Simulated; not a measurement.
# Simulated STM of H-type MoOSe, 2 layers, 3R stacking

What would an STM show on H-type MoOSe, 2 layers, 3R stacking at several biases?

Calculated with an electronic-structure code; plane-wave DFT, PBE-D3(BJ), built-in PAW, in the first sound run; inputs show where later runs differ.

### 1. The starting structure

The cell holds 6 atoms: 2 Se, 2 Mo and 2 O. Cell: a = 3.074 Å, b = 3.074 Å, c = 48.832 Å, α = 90.0°, β = 90.0°, γ = 120.0°. Vacuum lies along c.

### 2. Relaxing the slab

The starting cell is a guess, so the in-plane lattice and the atoms are relaxed first, with the slab cut off from its images along the normal.

Contents of input.yaml:

```yaml
crystal:
  lattice:
    - [3.073852, 0.0, 0.0]
    - [-1.536926, 2.6620339195, 0.0]
    - [0.0, 0.0, 48.8321540177]
  atoms:
    - { symbol: Se, position: [0.3333333333, 0.6666666667, 0.4085422894] }
    - { symbol: Mo, position: [0.0, 0.0, 0.4476216126] }
    - { symbol: O, position: [0.3333333333, 0.6666666667, 0.4692825346] }
    - { symbol: Se, position: [0.6666666667, 0.3333333333, 0.5307174654] }
    - { symbol: Mo, position: [0.3333333333, 0.6666666667, 0.5697967886] }
    - { symbol: O, position: [0.6666666667, 0.3333333333, 0.5914577106] }
  periodic: [true, true, false]
kpoints:
  mp_grid: { grid: [10, 10, 1] }
hamiltonian:
  xc: pbe
  dispersion: d3bj
scf:
  occupations: { method: fermi_dirac, width: 0.05 }
  convergence: { dr2_threshold: 1.0e-09 }
relax:
  f_tol: 0.015
  max_steps: 90
  cell: {}
output:
  write_potential: true
  write_density: true
  volumetric_format: npy
```

Started as:

```bash
dft run input.yaml --threads 2 --pin off --max-ram 3072MiB --backend cpu --events-out ev --progress --plain --runs-dir out
```

Numbers of over 12 decimals in the logs are rounded to 6 here.

Output:

```text
Warning: relax.cell: scf.convergence.dr2_threshold = 1e-9 eV is looser than the 1.67398357518e-10 eV advised for a relaxation that steers and ends on the stress (1e-10 eV for each atom of the cell: 6, times the square of relax.cell.stress_2d_tol = 0.05 N/m over 18.9 Å (the atoms' height at the walk's start and 5 Å past either face), 2.641e-2 GPa, over a crystal's default 0.05). What an SCF threshold leaves in a stress goes as its square root, and in the free energy as the threshold itself, and one threshold admits the most on a small cell: [figures from the program's tests cut] Set scf.convergence.dr2_threshold to 1.67398357518e-10 eV or tighter. [rest of the remark cut]
Engine: dft, x86_64-unknown-linux-gnu
Pseudopotentials: kind: paw
Pseudopotential: Se, paw, valence charge 16, recommended cutoff 420 eV (normal), Se.paw
Pseudopotential: Mo, paw, valence charge 14, recommended cutoff 420 eV (normal), Mo.paw
Pseudopotential: O, paw, valence charge 6, recommended cutoff 420 eV (normal), O.paw
Functional definition: PBE
  parameter kappa = 0.804
  parameter beta = 0.066725
  exchange = pbe_x(kappa = kappa, mu = beta*pi^2/3)
  correlation = pbe_c(beta = beta)
Crystal: 6 atoms, lattice volume = 399.579 Å³
Basis set: ecut = 420 eV, 7771 PW (Γ), exchange–correlation on 48×48×720 points (8 copies of the dense FFT grid, shifted against one another)
Bands: 44, of which v1, the nominal top of the filled ones, is band 36 counted from 1 (35 counted from 0)
Symmetry: 6 space group operations
Space group: P3m1 (ITA 156), of the structure as read, at distance tolerance 7.4e-5 Å
k-points: 14 of 100 (time reversal used)
Non-local potential: Se, projectors of the file, l = 0: 2, l = 1: 2, l = 2: 3, l = 3: 1
Non-local potential: Mo, projectors of the file, l = 0: 3, l = 1: 2, l = 2: 2, l = 3: 1
Non-local potential: O, projectors of the file, l = 0: 2, l = 1: 2, l = 2: 1
PAW form: soft (Blöchl's): semilocal exchange-correlation on the pseudo side does not see the compensation charge
PAW one-centre angular grid: Se, 590 points (default); XC on 64 Gauss nodes
PAW one-centre angular grid: Mo, 590 points (default); XC on 64 Gauss nodes
PAW one-centre angular grid: O, 110 points (default); XC on 64 Gauss nodes
Initial density: superposition of atomic densities (neutral atoms: chi_scale 0, normalization atom), corrected by the library's trained network
Initial wavefunctions: pseudopotential atomic-orbital guess
Functional: x = pbe(κ = 0.804, μ = 0.219515), c = pbe(β = 0.066725)
SCF iter   1: F=—  HF=-21988.359511 eV  |F-HF|=—  |Δ(HF+E_count)|=         —  Δρ=5.08e-3  dr2=5.40e-1  ethr=1.77e-3  ⟨swp⟩=16.1  Hψ=3920  notcnv=0
preconditioner: auto → LDOS  [insulator: Δε(μ)=0.281 eV  Ē_g=8.892 eV  σ=0.050 eV  W_gap=0.83  n_scr=30 (ndim 8)  ℏωp=11.1 eV  f_vac=0.750  D(μ)=0.12/eV (n_scr^D=2)  ε∞_Penn≈2.6  β→1.0]
SCF iter   2: F=—  HF=-21988.347806 eV  |F-HF|=—  |Δ(HF+E_count)|=   1.17e-2  Δρ=5.26e-3  dr2=2.89e-1  ethr=7.51e-4  ⟨swp⟩=3.2  Hψ=1334  notcnv=0  defer=14
SCF iter   3: F=—  HF=-21988.313471 eV  |F-HF|=—  |Δ(HF+E_count)|=   3.43e-2  Δρ=2.98e-3  dr2=3.35e-1  ethr=4.01e-4  ⟨swp⟩=3.0  Hψ=1153  notcnv=0  defer=13
SCF iter   4: F=—  HF=-21988.301162 eV  |F-HF|=—  |Δ(HF+E_count)|=   1.23e-2  Δρ=1.43e-3  dr2=6.82e-2  ethr=4.01e-4  ⟨swp⟩=2.2  Hψ=843  notcnv=0  defer=13
SCF iter   5: F=—  HF=-21988.297334 eV  |F-HF|=—  |Δ(HF+E_count)|=   3.83e-3  Δρ=6.47e-4  dr2=7.97e-3  ethr=9.48e-5  ⟨swp⟩=2.6  Hψ=895  notcnv=0  defer=14
SCF iter   6: F=—  HF=-21988.296821 eV  |F-HF|=—  |Δ(HF+E_count)|=   5.13e-4  Δρ=2.36e-4  dr2=6.67e-4  ethr=1.11e-5  ⟨swp⟩=2.9  Hψ=935  notcnv=0  defer=14
SCF iter   7: F=—  HF=-21988.296883 eV  |F-HF|=—  |Δ(HF+E_count)|=   6.14e-5  Δρ=1.03e-4  dr2=3.70e-5  ethr=9.27e-7  ⟨swp⟩=2.8  Hψ=1013  notcnv=0  defer=14
SCF iter   8: F=—  HF=-21988.296900 eV  |F-HF|=—  |Δ(HF+E_count)|=   1.77e-5  Δρ=5.09e-5  dr2=1.99e-5  ethr=5.14e-8  ⟨swp⟩=3.3  Hψ=1124  notcnv=0  defer=14
SCF iter   9: F=—  HF=-21988.296905 eV  |F-HF|=—  |Δ(HF+E_count)|=   4.87e-6  Δρ=1.34e-5  dr2=1.41e-6  ethr=2.76e-8  ⟨swp⟩=2.5  Hψ=844  notcnv=0  defer=14
SCF iter  10: F=—  HF=-21988.296978 eV  |F-HF|=—  |Δ(HF+E_count)|=   7.25e-5  Δρ=4.93e-6  dr2=1.09e-6  ethr=1.96e-9  ⟨swp⟩=3.2  Hψ=1047  notcnv=0  defer=14
SCF iter  11: F=—  HF=-21988.296978 eV  |F-HF|=—  |Δ(HF+E_count)|=   5.91e-7  Δρ=1.73e-6  dr2=2.54e-8  ethr=1.51e-9  ⟨swp⟩=1.7  Hψ=743  notcnv=0  defer=14
SCF iter  12: F=—  HF=-21988.296978 eV  |F-HF|=—  |Δ(HF+E_count)|=   1.46e-7  Δρ=5.70e-7  dr2=2.00e-9  ethr=3.52e-11  ⟨swp⟩=3.6  Hψ=1212  notcnv=0  defer=14
SCF iter  13: F=-21988.296979 eV  HF=-21988.296978 eV  |F-HF|=9.46e-9  |Δ(HF+E_count)|=   2.10e-8  Δρ=3.42e-7  dr2=7.66e-10  ethr=1.39e-12  ⟨swp⟩=12.9  Hψ=4912  notcnv=0
SCF 1 converged in 13 iterations: F = -21988.296979 eV  dr2 = 7.66e-10
  greatest PAW one-centre occupation: 1.000 electrons in one spin orbital (limit 2), on the Se atom at site 3 (counted from 0), in its partial waves of l = 2
relax step   1: F+E_penalty+E_count = -21988.29697850 eV  Δ(F+E_penalty+E_count) = +0.000e0 eV  max|allowed force component| = 2.436e0 eV/Å  Δτ_max = 0.0000 Å  P = -5.831 N/m  Ω = 399.579 Å³  fix = [c, alpha, beta]  reactions: c -0.000 N/m  (13 SCF iters, accepted)
Crystal: 6 atoms, lattice volume = 388.520 Å³
Basis set: ecut = 420 eV, 7519 PW (Γ), exchange–correlation on 48×48×720 points (8 copies of the dense FFT grid, shifted against one another)
Initial density: handed on by an earlier stage of this run
Initial wavefunctions: those handed on with the density
iter 1 solved again at ethr=5.42e-4 eV; its pass at ethr=3.10e-3 eV (dr2=3.90e-1 eV) is discarded
SCF iter   1: F=—  HF=-21988.364971 eV  |F-HF|=—  |Δ(HF+E_count)|=         —  Δρ=7.74e-3  dr2=3.84e-1  ethr=5.42e-4  ⟨swp⟩=2.3  Hψ=4369  notcnv=0
preconditioner: auto → LDOS  [insulator: Δε(μ)=0.402 eV  Ē_g=9.407 eV  σ=0.050 eV  W_gap=0.95  n_scr=32 (ndim 8)  ℏωp=11.3 eV  f_vac=0.757  D(μ)=0.04/eV (n_scr^D=2)  ε∞_Penn≈2.4  β→1.0]
SCF iter   2: F=—  HF=-21988.519259 eV  |F-HF|=—  |Δ(HF+E_count)|=   1.54e-1  Δρ=8.11e-3  dr2=3.35e0  ethr=5.34e-4  ⟨swp⟩=5.2  Hψ=1622  notcnv=0  defer=6  recentre
SCF iter   3: F=—  HF=-21988.345442 eV  |F-HF|=—  |Δ(HF+E_count)|=   1.74e-1  Δρ=4.29e-3  dr2=2.63e-1  ethr=5.34e-4  ⟨swp⟩=4.6  Hψ=1279  notcnv=0  defer=14
SCF iter   4: F=—  HF=-21988.348527 eV  |F-HF|=—  |Δ(HF+E_count)|=   3.09e-3  Δρ=2.51e-3  dr2=1.50e-1  ethr=3.65e-4  ⟨swp⟩=3.6  Hψ=1068  notcnv=0  defer=14
[...]
SCF iter   7: F=—  HF=-21988.620751 eV  |F-HF|=—  |Δ(HF+E_count)|=   1.55e-5  Δρ=3.55e-5  dr2=1.55e-5  ethr=2.41e-7  ⟨swp⟩=2.3  Hψ=862  notcnv=0  defer=15
SCF iter   8: F=—  HF=-21988.620733 eV  |F-HF|=—  |Δ(HF+E_count)|=   1.80e-5  Δρ=1.14e-5  dr2=6.08e-7  ethr=2.15e-8  ⟨swp⟩=3.4  Hψ=1052  notcnv=0  defer=15
SCF iter   9: F=—  HF=-21988.620803 eV  |F-HF|=—  |Δ(HF+E_count)|=   7.03e-5  Δρ=3.86e-6  dr2=1.51e-7  ethr=8.45e-10  ⟨swp⟩=3.9  Hψ=1386  notcnv=0  defer=15
SCF iter  10: F=—  HF=-21988.620804 eV  |F-HF|=—  |Δ(HF+E_count)|=   8.63e-7  Δρ=1.09e-6  dr2=4.73e-9  ethr=2.09e-10  ⟨swp⟩=3.1  Hψ=978  notcnv=0  defer=15
SCF iter  11: F=-21988.620804 eV  HF=-21988.620804 eV  |F-HF|=6.04e-9  |Δ(HF+E_count)|=   1.17e-7  Δρ=3.42e-7  dr2=6.13e-10  ethr=1.39e-12  ⟨swp⟩=14.1  Hψ=5317  notcnv=0
SCF 3 converged in 11 iterations: F = -21988.620804 eV  dr2 = 6.13e-10
relax step   3: F+E_penalty+E_count = -21988.62080427 eV  Δ(F+E_penalty+E_count) = -2.874e-1 eV  max|allowed force component| = 5.397e-1 eV/Å  Δτ_max = 0.1915 Å  P = -0.031 N/m  Ω = 390.111 Å³  energy of the carried Pulay correction = +3.770e-3 eV  fix = [c, alpha, beta]  reactions: c -0.000 N/m  (11 SCF iters, accepted)
[...]
relax step   4: F+E_penalty+E_count = -21988.63427611 eV  Δ(F+E_penalty+E_count) = -1.347e-2 eV  max|allowed force component| = 1.936e-1 eV/Å  Δτ_max = 0.0538 Å  P = -1.142 N/m  Ω = 394.801 Å³  energy of the carried Pulay correction = +1.891e-3 eV  fix = [c, alpha, beta]  reactions: c -0.000 N/m  (12 SCF iters, accepted)
[...]
relax step   5: F+E_penalty+E_count = -21988.63859312 eV  Δ(F+E_penalty+E_count) = -4.317e-3 eV  max|allowed force component| = 6.745e-3 eV/Å  Δτ_max = 0.0230 Å  P = -0.037 N/m  Ω = 392.679 Å³  energy of the carried Pulay correction = +2.738e-3 eV  fix = [c, alpha, beta]  reactions: c -0.000 N/m  (11 SCF iters, accepted)
[...]
relax step   6: F+E_penalty+E_count = -21988.63611480 eV  Δ(F+E_penalty+E_count) = +2.478e-3 eV  max|allowed force component| = 6.716e-3 eV/Å  Δτ_max = 0.0000 Å  P = -0.097 N/m  Ω = 392.679 Å³  fix = [c, alpha, beta]  reactions: c -0.000 N/m  stress off target by 9.67e-2 N/m on what of the cell is left free  SCF on the basis re-selected at this cell (its energy is not comparable with the rows above)  (8 SCF iters)
[...]
relax step   7: F+E_penalty+E_count = -21988.63616147 eV  Δ(F+E_penalty+E_count) = -4.667e-5 eV  max|allowed force component| = 3.119e-3 eV/Å  Δτ_max = 0.0087 Å  P = -0.024 N/m  Ω = 392.627 Å³  energy of the carried Pulay correction = +2.078e-5 eV  fix = [c, alpha, beta]  reactions: c -0.000 N/m  (10 SCF iters, accepted)
iter 1 solved again at ethr=6.92e-8 eV; its pass at ethr=3.10e-3 eV (dr2=4.98e-5 eV) is discarded
SCF iter   1: F=—  HF=-21988.636100 eV  |F-HF|=—  |Δ(HF+E_count)|=         —  Δρ=7.17e-7  dr2=1.80e-9  ethr=6.92e-8  ⟨swp⟩=7.3  Hψ=7199  notcnv=0
eigensolver tolerance schedule: the retry pair's looser diagonalisation over-reported the residual by 27692.92 of it (diagonalisation noise at 1.62 of the residual, at the tolerance the schedule requests for it); recorded, not acted on — ethr = c·dr2/N_el stays at c = 1.0e-1
preconditioner: auto → LDOS  [metal: Δε(μ)=0.089 eV  Ē_g=9.116 eV  σ=0.050 eV  W_gap=0.42  n_scr=30 (ndim 8)  ℏωp=11.2 eV  f_vac=0.758  D(μ)=1.21/eV (n_scr^D=10)  β→1.0]
SCF iter   2: F=—  HF=-21988.636152 eV  |F-HF|=—  |Δ(HF+E_count)|=   5.19e-5  Δρ=1.18e-6  dr2=8.49e-9  ethr=2.50e-12  ⟨swp⟩=7.1  Hψ=2763  notcnv=0
SCF iter   3: F=-21988.636152 eV  HF=-21988.636152 eV  |F-HF|=9.53e-10  |Δ(HF+E_count)|=   5.84e-9  Δρ=4.30e-7  dr2=9.14e-10  ethr=1.39e-12  ⟨swp⟩=15.6  Hψ=6128  notcnv=0
SCF 8 converged in 3 iterations: F = -21988.636152 eV  dr2 = 9.14e-10
relax step   8: F+E_penalty+E_count = -21988.63615229 eV  Δ(F+E_penalty+E_count) = +9.179e-6 eV  max|allowed force component| = 3.115e-3 eV/Å  Δτ_max = 0.0000 Å  P = -0.024 N/m  Ω = 392.627 Å³  fix = [c, alpha, beta]  reactions: c -0.000 N/m  stress off target by 2.42e-2 N/m on what of the cell is left free  SCF on the basis re-selected at this cell (its energy is not comparable with the rows above)  (3 SCF iters)
basis re-selected at this cell: Δ(F+E_penalty+E_count) = +9.179e-6 eV, ΔP = -0.000 N/m vs the last step (what re-selecting the basis moved, of the pressure what is left beyond the Pulay correction that the steps carried, after the strain that the cell walked since its last selection, with what the two solves' SCF thresholds leave and, on support functions, any second-order correction that the steps lacked; it is no m [...]
WARN: The output density's exchange-correlation potential varies sharply where the density is thin. Do not read a vacuum level from v_tot or v_xc, or from such a field of the output density. On a cell that repeats whose density bears no net charge and no dipole along the vacuum's axis use v_es (v_loc + v_h of the components); under efield.dipole_correction with no amplitude use v_es + v_field, which holds any externa [...]
SCF converged after 3 iterations
Free energy (F): -21988.636152 eV
Harris-Foulkes:  -21988.636152 eV  (|F-HF|=9.53e-10)
Internal energy: -21988.625962 eV  (E = F + TS)
E sigma→0 (E₀):  -21988.631057 eV
Entropy (-TS):   -0.010190 eV (-1.698 meV/atom)
Fermi energy:    -4.845465 eV
--- Per-component energies (eV) ---
  E_band       = -2267.183821
  E_kinetic    = 1469.589020
  E_local      = -512262.400554  (includes V_loc(G=0)·N_el)
  E_nonlocal   = -811.364767
  E_hartree    = 255049.957288
  E_xc         = -724.151497
  E_vxc        = -844.299706  (∫ρ·V_xc dr)
  E_paw        = -10539.248949  (= ΣΔE_a)
  E_vpaw       = 81.381541  (= ΣTr[D̂ρ^β])
  E_aug_tail   = 0.003654  (compensation charges beyond the density's cutoff)
  E_ewald      = 245830.823543
  E_disp       = -1.833701  (pairwise vdW)
  E_smearing   = -0.010190  (= −TS)
  E_closure    = -0.000000  (closes the sum)
  Σ components = -21988.636152   (vs F -21988.636152, Δ=0.00e0)
--- Forces (eV/Å), atoms counted from 1 ---
  atom   1  Se     0.00000000     0.00000000    -0.00311624
  atom   2  Mo    -0.00000000    -0.00000000    -0.00134176
  atom   3  O      0.00000000    -0.00000000     0.00121011
  atom   4  Se     0.00000000    -0.00000000    -0.00155732
  atom   5  Mo    -0.00000000    -0.00000000     0.00249483
  atom   6  O      0.00000000    -0.00000000     0.00230142
  max |Σ_I F_I| component: 8.96e-6 eV/Å
--- 2D stress c σ (N/m, compression-positive) ---
       -0.024234      -0.000000      -0.000000
       -0.000000      -0.024234      -0.000000
       -0.000000      -0.000000      -0.000000
  P = ½ c Tr σ = -0.0242 N/m
--- Band table (eV; the first three rows and the last of 14) ---
  k-point 0: bands = [... 32 lower, -6.3921, -6.3921, -5.7447, -4.7032, -3.7717, -3.7717, -2.7777, -2.7777, ... 4 higher]
  k-point 1: bands = [... 32 lower, -6.7482, -6.5182, -5.9481, -4.8988, -3.8141, -3.6991, -3.3805, -2.8019, ... 4 higher]
  k-point 2: bands = [... 32 lower, -7.4655, -6.7009, -6.5528, -5.4673, -4.3806, -3.7793, -3.5036, -3.0902, ... 4 higher]
  k-point 13: bands = [... 32 lower, -8.7293, -7.6796, -6.9109, -5.8717, -4.8093, -3.7807, -3.5540, -2.7586, ... 4 higher]
  the weakly bound empty levels are not read free of the cell's end (no_gap_told)
--- Relaxed structure (6 steps of the walk, 6 accepted, 2 SCFs on fresh bases) ---
  F+E_penalty+E_count = -21988.63615229 eV   max|allowed force component| = 3.115e-3 eV/Å   (the final SCF, on the basis selected at the relaxed cell)
  cell:  # Å, volume = 392.6270 Å³
    - [3.046996, 0, 0]
    - [-1.523498, 2.638776, 0]
    - [0, 0, 48.8321540177]
  atoms:
    - { symbol: Se, position: [0.333333, 0.666667, 0.412811] }
    - { symbol: Mo, position: [-1.8013069482723725e-17, -3.294218611971524e-17, 0.449067] }
    - { symbol: O, position: [0.333333, 0.666667, 0.472029] }
    - { symbol: Se, position: [0.666667, 0.333333, 0.529390] }
    - { symbol: Mo, position: [0.333333, 0.666667, 0.565702] }
    - { symbol: O, position: [0.666667, 0.333333, 0.588419] }
```

Run time: 38 s. Hardware: 2 threads of AMD EPYC 9R45, shared host; peak memory 0.79 GiB.

This run has no spin polarisation, although Mo can carry a moment.

The steps of the relaxation:

| step | energy less that of the first step (eV) | largest force component (eV/Å) | volume (Å³) |
| --- | --- | --- | --- |
| 1 | 0.0000 | 2.4358 | 399.58 |
| 2 | -0.0365 | 2.5766 | 388.52 |
| 3 | -0.3238 | 0.5397 | 390.11 |
| 4 | -0.3373 | 0.1936 | 394.80 |
| 5 | -0.3416 | 0.0067 | 392.68 |
| 6* | -0.3391 | 0.0067 | 392.68 |
| 7 | -0.3392 | 0.0031 | 392.63 |
| 8* | -0.3392 | 0.0031 | 392.63 |

Relaxation steps marked * repeat the geometry before them on a plane-wave basis chosen anew for their cell, so energy and pressure can jump there.

The run keeps the 6 symmetry operations that it works with, so distortions that break them were not tested.

```
cell as run  before  after  change
      a (Å)   3.074  3.047  -0.9 %
      b (Å)   3.074  3.047  -0.9 %
```

The atoms that moved most (Å, along periodic axes as changes of fractional coordinates times the final cell, across vacuum about the mean position):

```csv
atom,dx,dy,dz,length
Se1,0.000,0.000,0.208,0.208
Mo5,0.000,0.000,-0.200,0.200
O6,0.000,0.000,-0.148,0.148
O3,0.000,0.000,0.134,0.134
Mo2,0.000,0.000,0.071,0.071
Se4,0.000,0.000,-0.065,0.065
```

The relaxed structure:

```xyz
6
Lattice="3.0470 0.0000 0.0000 -1.5235 2.6388 0.0000 0.0000 0.0000 48.8322" Properties=species:S:1:pos:R:3
Se    0.0000    1.7592   20.1585
Mo    0.0000    0.0000   21.9289
O     0.0000    1.7592   23.0502
Se    1.5235    0.8796   25.8513
Mo    0.0000    1.7592   27.6244
O     1.5235    0.8796   28.7337
```

Numbers from this step:

| Property | Result |
| --- | --- |
| energy at zero smearing | -21988.6311 eV |

The lattice constant a goes from 3.074 to 3.047 Å.

(Part 1 of 3 ends here.)

[Logs are printed without paths, hosts, clocks, repeated set-up lines and the standing remarks that a program may print on its own settings, such as how far it seeks lower states.]

[Hosts, paths, dates, database ids (printed as entryN), source tags and the programs' standing remarks are cut or masked in the printed files.]
